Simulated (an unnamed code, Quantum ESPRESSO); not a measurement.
# Mode couplings of AlCo in the L11 ordering in a second program, part 2 of 3

Each step names its level of theory.

So far. Step 2 (Relaxing tightly for phonons): The largest force is now zero by symmetry and the largest stress component 0.0010 GPa. Step 3 (Ground state with pw.x): With these potentials, mesh and smearing the cell is at -0.23 GPa. The relaxed cell has a = 2.642, c = 11.394 Å (conventional setting).

The structure was built from a prototype and need not be the compound's stable phase.

**4. Second program, linear response: cold smearing of 0.2 eV**

Level of this step: DFT LDA, scalar-relativistic, plane waves, GBRV ultrasoft pseudopotentials (Quantum ESPRESSO).

ph.x gives each mode's frequency and linewidth; λ of a mode follows from Gaussian double-delta sums over the k mesh, here at four widths.

The input, ph.in:

```
phonons and couplings
&INPUTPH
  prefix          = 'x'
  outdir          = './tmp'
  tr2_ph          = 1.0d-15
  fildyn          = 'x.dyn'
  fildvscf        = 'dvscf'
  ldisp           = .true.
  nq1             = 2
  nq2             = 2
  nq3             = 2
  electron_phonon = 'simple'
  el_ph_ngauss    = 0
  el_ph_sigma     = 0.00734986
  el_ph_nsigma    = 4
  alpha_mix(1)    = 0.5
  amass(1)        = 26.9815
  amass(2)        = 58.9332
/
```

Launch:

```bash
$ OMP_NUM_THREADS=1 mpirun -n 4 ph.x -nk 4 -in ph.in > ph.x.log
```

What it wrote:

```text
[banner, memory and clock lines left out]
Program PHONON v.7.5

     ./tmp/x.save/

     IMPORTANT: XC functional enforced from input :
     Exchange-correlation= PZ
                           (   1   1   0   0   0   0   0)
     Any further DFT definition will be discarded
     Please, verify this is what you really want

     G-vector sticks info

     Check: negative core charge=   -0.000016
     Reading collected, re-writing distributed wavefunctions in ./tmp/

     Dynamical matrices for ( 2, 2, 2)  uniform grid of q-points
     (   4 q-points):
       N         xq(1)         xq(2)         xq(3)
       1   0.000000000   0.000000000   0.000000000
       2   0.261409831   0.261409831  -0.833910870
       3   0.522819662  -0.572501039  -0.572501039
       4  -0.311091208  -0.311091208  -0.311091208

     Number and degeneracy of irreps per q-point
       N         xq(1)         xq(2)         xq(3)   N irreps
       1   0.000000000   0.000000000   0.000000000       4
        1   1   2   2
       2   0.261409831   0.261409831  -0.833910870       6
     No degeneracy
       3   0.522819662  -0.572501039  -0.572501039       6
     No degeneracy
       4  -0.311091208  -0.311091208  -0.311091208       4
        1   2   1   2

     Saving dvscf to file. Distribute only q points, not irreducible representations.

     Calculation of q =    0.0000000   0.0000000   0.0000000

     phonons and couplings

     bravais-lattice index     =            0
     lattice parameter (alat)  =       7.7345  a.u.
     unit-cell volume          =     154.9640 (a.u.)^3
     number of atoms/cell      =            2
     number of atomic types    =            2
     kinetic-energy cut-off    =      52.0000  Ry
     charge density cut-off    =     416.0000  Ry
     convergence threshold     =      1.0E-15
     beta                      =       0.5000
     number of iterations used =            4
     Exchange-correlation= PZ
                           (   1   1   0   0   0   0   0)

     celldm(1)=    7.73447  celldm(2)=    0.00000  celldm(3)=    0.00000
     celldm(4)=    0.00000  celldm(5)=    0.00000  celldm(6)=    0.00000

     crystal axes: (cart. coord. in units of alat)
               a(1) = (  0.8401  0.3836  0.3836 )
               a(2) = (  0.3836  0.8401  0.3836 )
               a(3) = (  0.3836  0.3836  0.8401 )

     reciprocal axes: (cart. coord. in units 2 pi/alat)
               b(1) = (  1.6678 -0.5228 -0.5228 )
               b(2) = ( -0.5228  1.6678 -0.5228 )
               b(3) = ( -0.5228 -0.5228  1.6678 )

     Atoms inside the unit cell:

     Cartesian axes

     site n.  atom      mass           positions (alat units)
        1  Al     26.9815   tau(    1) = (    0.00000    0.00000    0.00000  )
        2  Co     58.9332   tau(    2) = (    0.80362    0.80362    0.80362  )

     Computing dynamical matrix for
                    q = (   0.0000000   0.0000000   0.0000000 )

     13 Sym.Ops. (with q -> -q+G )

     G cutoff =  630.3682  (  22139 G-vectors)     FFT grid: ( 54, 54, 54)
     G cutoff =  315.1841  (   7851 G-vectors)  smooth grid: ( 36, 36, 36)

     number of k points=   116  Marzari-Vanderbilt smearing, width (Ry)=  0.0147

     PseudoPot. # 1 for Al read from file:
     ./pseudo/Al.upf
     Pseudo is Ultrasoft + core correction, Zval =  3.0
     Using radial grid of  893 points,  3 beta functions with:
                l(1) =   0
                l(2) =   1
                l(3) =   2
     Q(r) pseudized with  8 coefficients,  rinner =    0.900   0.900   0.900
                                                       0.900   0.900

     PseudoPot. # 2 for Co read from file:
     ./pseudo/Co.upf
     Pseudo is Ultrasoft + core correction, Zval = 17.0
     Using radial grid of  863 points,  6 beta functions with:
                l(1) =   0
                l(2) =   0
                l(3) =   1
                l(4) =   1
                l(5) =   2
                l(6) =   2
     Q(r) pseudized with  8 coefficients,  rinner =    1.200   1.200   1.200
                                                       1.200   1.200

     Mode symmetry, D_3d (-3m)  point group:

     Atomic displacements:
     There are    4 irreducible representations

     Representation     1      1 modes -  To be done

     Representation     2      1 modes -  To be done

     Representation     3      2 modes -  To be done

     Representation     4      2 modes -  To be done

     Alpha used in Ewald sum =   2.8000

     Representation #   1 mode #   1

     Self-consistent Calculation

     Pert. #  1: Fermi energy shift (Ry) =     0.0000E+00     0.0000E+00

      thresh= 1.000E-02 alpha_mix =  0.500 |ddv_scf|^2 =  6.180E-07

     Pert. #  1: Fermi energy shift (Ry) =     0.0000E+00     0.0000E+00

      thresh= 7.861E-05 alpha_mix =  0.500 |ddv_scf|^2 =  5.326E-08

     Pert. #  1: Fermi energy shift (Ry) =     0.0000E+00     0.0000E+00

      thresh= 2.308E-05 alpha_mix =  0.500 |ddv_scf|^2 =  3.725E-09

     Pert. #  1: Fermi energy shift (Ry) =     0.0000E+00     0.0000E+00

      thresh= 6.103E-06 alpha_mix =  0.500 |ddv_scf|^2 =  4.181E-12

     Pert. #  1: Fermi energy shift (Ry) =     0.0000E+00     0.0000E+00

      thresh= 2.045E-07 alpha_mix =  0.500 |ddv_scf|^2 =  2.230E-13

     Pert. #  1: Fermi energy shift (Ry) =     0.0000E+00     0.0000E+00

      thresh= 4.722E-08 alpha_mix =  0.500 |ddv_scf|^2 =  4.097E-15

     Pert. #  1: Fermi energy shift (Ry) =     0.0000E+00     0.0000E+00

      thresh= 6.401E-09 alpha_mix =  0.500 |ddv_scf|^2 =  4.801E-17

     End of self-consistent calculation

     Convergence has been achieved

     Representation #   2 mode #   2

     Self-consistent Calculation

     Pert. #  1: Fermi energy shift (Ry) =     0.0000E+00     0.0000E+00

      thresh= 1.000E-02 alpha_mix =  0.500 |ddv_scf|^2 =  1.464E-04

     Pert. #  1: Fermi energy shift (Ry) =     0.0000E+00     0.0000E+00

      thresh= 1.210E-03 alpha_mix =  0.500 |ddv_scf|^2 =  9.517E-06

     Pert. #  1: Fermi energy shift (Ry) =     0.0000E+00     0.0000E+00

      thresh= 3.085E-04 alpha_mix =  0.500 |ddv_scf|^2 =  2.711E-07

     Pert. #  1: Fermi energy shift (Ry) =     0.0000E+00     0.0000E+00

      thresh= 5.207E-05 alpha_mix =  0.500 |ddv_scf|^2 =  6.886E-10

     Pert. #  1: Fermi energy shift (Ry) =     0.0000E+00     0.0000E+00

      thresh= 2.624E-06 alpha_mix =  0.500 |ddv_scf|^2 =  1.128E-11

     Pert. #  1: Fermi energy shift (Ry) =     0.0000E+00     0.0000E+00

      thresh= 3.359E-07 alpha_mix =  0.500 |ddv_scf|^2 =  1.006E-12

     Pert. #  1: Fermi energy shift (Ry) =     0.0000E+00     0.0000E+00

      thresh= 1.003E-07 alpha_mix =  0.500 |ddv_scf|^2 =  5.041E-15

[...]
0.900   0.900

     PseudoPot. # 2 for Co read from file:
     ./pseudo/Co.upf
     Pseudo is Ultrasoft + core correction, Zval = 17.0
     Using radial grid of  863 points,  6 beta functions with:
[...]
Q(r) pseudized with  8 coefficients,  rinner =    1.200   1.200   1.200
                                                       1.200   1.200

     atomic species   valence    mass     pseudopotential
     Al                3.00    26.98150     Al( 1.00)
     Co               17.00    58.93320     Co( 1.00)

     12 Sym. Ops., with inversion, found

   Cartesian axes

     site n.     atom                  positions (alat units)
         1        Al     tau(   1) = (   0.0000000   0.0000000   0.0000000  )
         2        Co     tau(   2) = (   0.8036228   0.8036228   0.8036228  )

     number of k points=   232  Marzari-Vanderbilt smearing, width (Ry)=  0.0147

     Number of k-points >= 100: set verbosity='high' to print them.

     Dense  grid:    22139 G-vectors     FFT dimensions: (  54,  54,  54)

     Smooth grid:     7851 G-vectors     FFT dimensions: (  36,  36,  36)

     Check: negative core charge=   -0.000016

     The potential is recalculated from file :
     ./tmp/_ph0/x.q_4/x.save/charge-density

     Starting wfcs are   17 atomic +    3 random wfcs

     Band Structure Calculation
     Davidson diagonalization with overlap

     ethr =  5.00E-11,  avg # of iterations = 13.8

     End of band structure calculation

     Number of k-points >= 100: set verbosity='high' to print the bands.

     the Fermi energy is    13.9579 ev

     Writing config to output data dir ./tmp/_ph0/x.q_4/x.save/ :
     XML data file

     phonons and couplings

     bravais-lattice index     =            0
     lattice parameter (alat)  =       7.7345  a.u.
     unit-cell volume          =     154.9640 (a.u.)^3
     number of atoms/cell      =            2
     number of atomic types    =            2
     kinetic-energy cut-off    =      52.0000  Ry
     charge density cut-off    =     416.0000  Ry
     convergence threshold     =      1.0E-15
     beta                      =       0.5000
     number of iterations used =            4
     Exchange-correlation= PZ
                           (   1   1   0   0   0   0   0)

     celldm(1)=    7.73447  celldm(2)=    0.00000  celldm(3)=    0.00000
     celldm(4)=    0.00000  celldm(5)=    0.00000  celldm(6)=    0.00000

     crystal axes: (cart. coord. in units of alat)
               a(1) = (  0.8401  0.3836  0.3836 )
               a(2) = (  0.3836  0.8401  0.3836 )
               a(3) = (  0.3836  0.3836  0.8401 )

     reciprocal axes: (cart. coord. in units 2 pi/alat)
               b(1) = (  1.6678 -0.5228 -0.5228 )
               b(2) = ( -0.5228  1.6678 -0.5228 )
               b(3) = ( -0.5228 -0.5228  1.6678 )

     Atoms inside the unit cell:

     Cartesian axes

     site n.  atom      mass           positions (alat units)
        1  Al     26.9815   tau(    1) = (    0.00000    0.00000    0.00000  )
        2  Co     58.9332   tau(    2) = (    0.80362    0.80362    0.80362  )

     Computing dynamical matrix for
                    q = (  -0.3110912  -0.3110912  -0.3110912 )

     13 Sym.Ops. (with q -> -q+G )

     G cutoff =  630.3682  (  22139 G-vectors)     FFT grid: ( 54, 54, 54)
     G cutoff =  315.1841  (   7851 G-vectors)  smooth grid: ( 36, 36, 36)

     number of k points=   232  Marzari-Vanderbilt smearing, width (Ry)=  0.0147

     PseudoPot. # 1 for Al read from file:
     ./pseudo/Al.upf
     Pseudo is Ultrasoft + core correction, Zval =  3.0
     Using radial grid of  893 points,  3 beta functions with:
[...]
l(2) =   1
                l(3) =   2
     Q(r) pseudized with  8 coefficients,  rinner =    0.900   0.900   0.900
                                                       0.900   0.900

     PseudoPot. # 2 for Co read from file:
     ./pseudo/Co.upf
     Pseudo is Ultrasoft + core correction, Zval = 17.0
     Using radial grid of  863 points,  6 beta functions with:
                l(1) =   0
                l(2) =   0
                l(3) =   1
                l(4) =   1
                l(5) =   2
                l(6) =   2
     Q(r) pseudized with  8 coefficients,  rinner =    1.200   1.200   1.200
                                                       1.200   1.200

     Mode symmetry, D_3d (-3m)  point group:

     Atomic displacements:
     There are    4 irreducible representations

     Representation     1      1 modes -  To be done

     Representation     2      2 modes -  To be done

     Representation     3      1 modes -  To be done

     Representation     4      2 modes -  To be done

     Alpha used in Ewald sum =   2.8000

     Representation #   1 mode #   1

     Self-consistent Calculation

[...]
End of self-consistent calculation

     Convergence has been achieved

     Representation #   2 modes #   2   3

     Self-consistent Calculation

[...]
End of self-consistent calculation

     Convergence has been achieved

     Representation #   3 mode #   4

     Self-consistent Calculation

[...]
thresh= 1.728E-08 alpha_mix =  0.500 |ddv_scf|^2 =  1.837E-15

      thresh= 4.286E-09 alpha_mix =  0.500 |ddv_scf|^2 =  1.311E-17

     End of self-consistent calculation

     Convergence has been achieved

     Representation #   4 modes #   5   6

     Self-consistent Calculation

      thresh= 1.000E-02 alpha_mix =  0.500 |ddv_scf|^2 =  1.359E-08

      thresh= 1.166E-05 alpha_mix =  0.500 |ddv_scf|^2 =  2.864E-09

      thresh= 5.352E-06 alpha_mix =  0.500 |ddv_scf|^2 =  6.855E-12

      thresh= 2.618E-07 alpha_mix =  0.500 |ddv_scf|^2 =  6.325E-14

      thresh= 2.515E-08 alpha_mix =  0.500 |ddv_scf|^2 =  7.423E-15

      thresh= 8.616E-09 alpha_mix =  0.500 |ddv_scf|^2 =  2.255E-17

     End of self-consistent calculation

     Convergence has been achieved

     Number of q in the star =    1
     List of q in the star:
          1  -0.311091208  -0.311091208  -0.311091208

     Diagonalizing the dynamical matrix

     q = (   -0.311091208  -0.311091208  -0.311091208 )

 **************************************************************************
     freq (    1) =       2.453935 [THz] =      81.854476 [cm-1]
     freq (    2) =       2.453935 [THz] =      81.854476 [cm-1]
     freq (    3) =       5.624429 [THz] =     187.610749 [cm-1]
     freq (    4) =       5.624429 [THz] =     187.610749 [cm-1]
     freq (    5) =       7.133669 [THz] =     237.953575 [cm-1]
     freq (    6) =      10.513856 [THz] =     350.704501 [cm-1]
 **************************************************************************

     Mode symmetry, D_3d (-3m)  point group:

     freq (   1-   2) =         81.9  [cm-1]   --> E_g  L_3
     freq (   3-   4) =        187.6  [cm-1]   --> E_u  L_3'
     freq (   5-   5) =        238.0  [cm-1]   --> A_1g L_1
     freq (   6-   6) =        350.7  [cm-1]   --> A_2u L_2'

     Gaussian Broadening:   0.007 Ry, ngauss=   0
     DOS = 16.678281 states/spin/Ry/Unit Cell at Ef= 13.960466 eV
     double delta at Ef =**********
[...]
Gaussian Broadening:   0.015 Ry, ngauss=   0
     DOS = 14.307233 states/spin/Ry/Unit Cell at Ef= 13.947850 eV
     double delta at Ef =663.999341
[...]
Gaussian Broadening:   0.022 Ry, ngauss=   0
     DOS = 13.576108 states/spin/Ry/Unit Cell at Ef= 13.943400 eV
     double delta at Ef =491.320475
[...]
lambda(    5)=  0.0357   gamma=   23.56 GHz
     lambda(    6)=  0.0540   gamma=   77.40 GHz

     Gaussian Broadening:   0.029 Ry, ngauss=   0
     DOS = 13.409664 states/spin/Ry/Unit Cell at Ef= 13.950891 eV
     double delta at Ef =421.627511
     lambda(    1)=  0.2633   gamma=   20.30 GHz
     lambda(    2)=  0.2633   gamma=   20.30 GHz
     lambda(    3)=  0.0080   gamma=    3.23 GHz
     lambda(    4)=  0.0080   gamma=    3.23 GHz
     lambda(    5)=  0.0313   gamma=   20.41 GHz
     lambda(    6)=  0.0466   gamma=   65.95 GHz
```

This step gave:

```yaml
highest_frequency_solved_or_plainly_interpolated: 440.0 cm⁻¹
```

[end of part 2 of 3]

[Logs are printed without paths, hosts, clocks, repeated set-up lines and the standing remarks that a program may print on its own settings, such as how far it seeks lower states.]

[Hosts, paths, dates, database ids (printed as entryN), source tags and the programs' standing remarks are cut or masked in the printed files.]
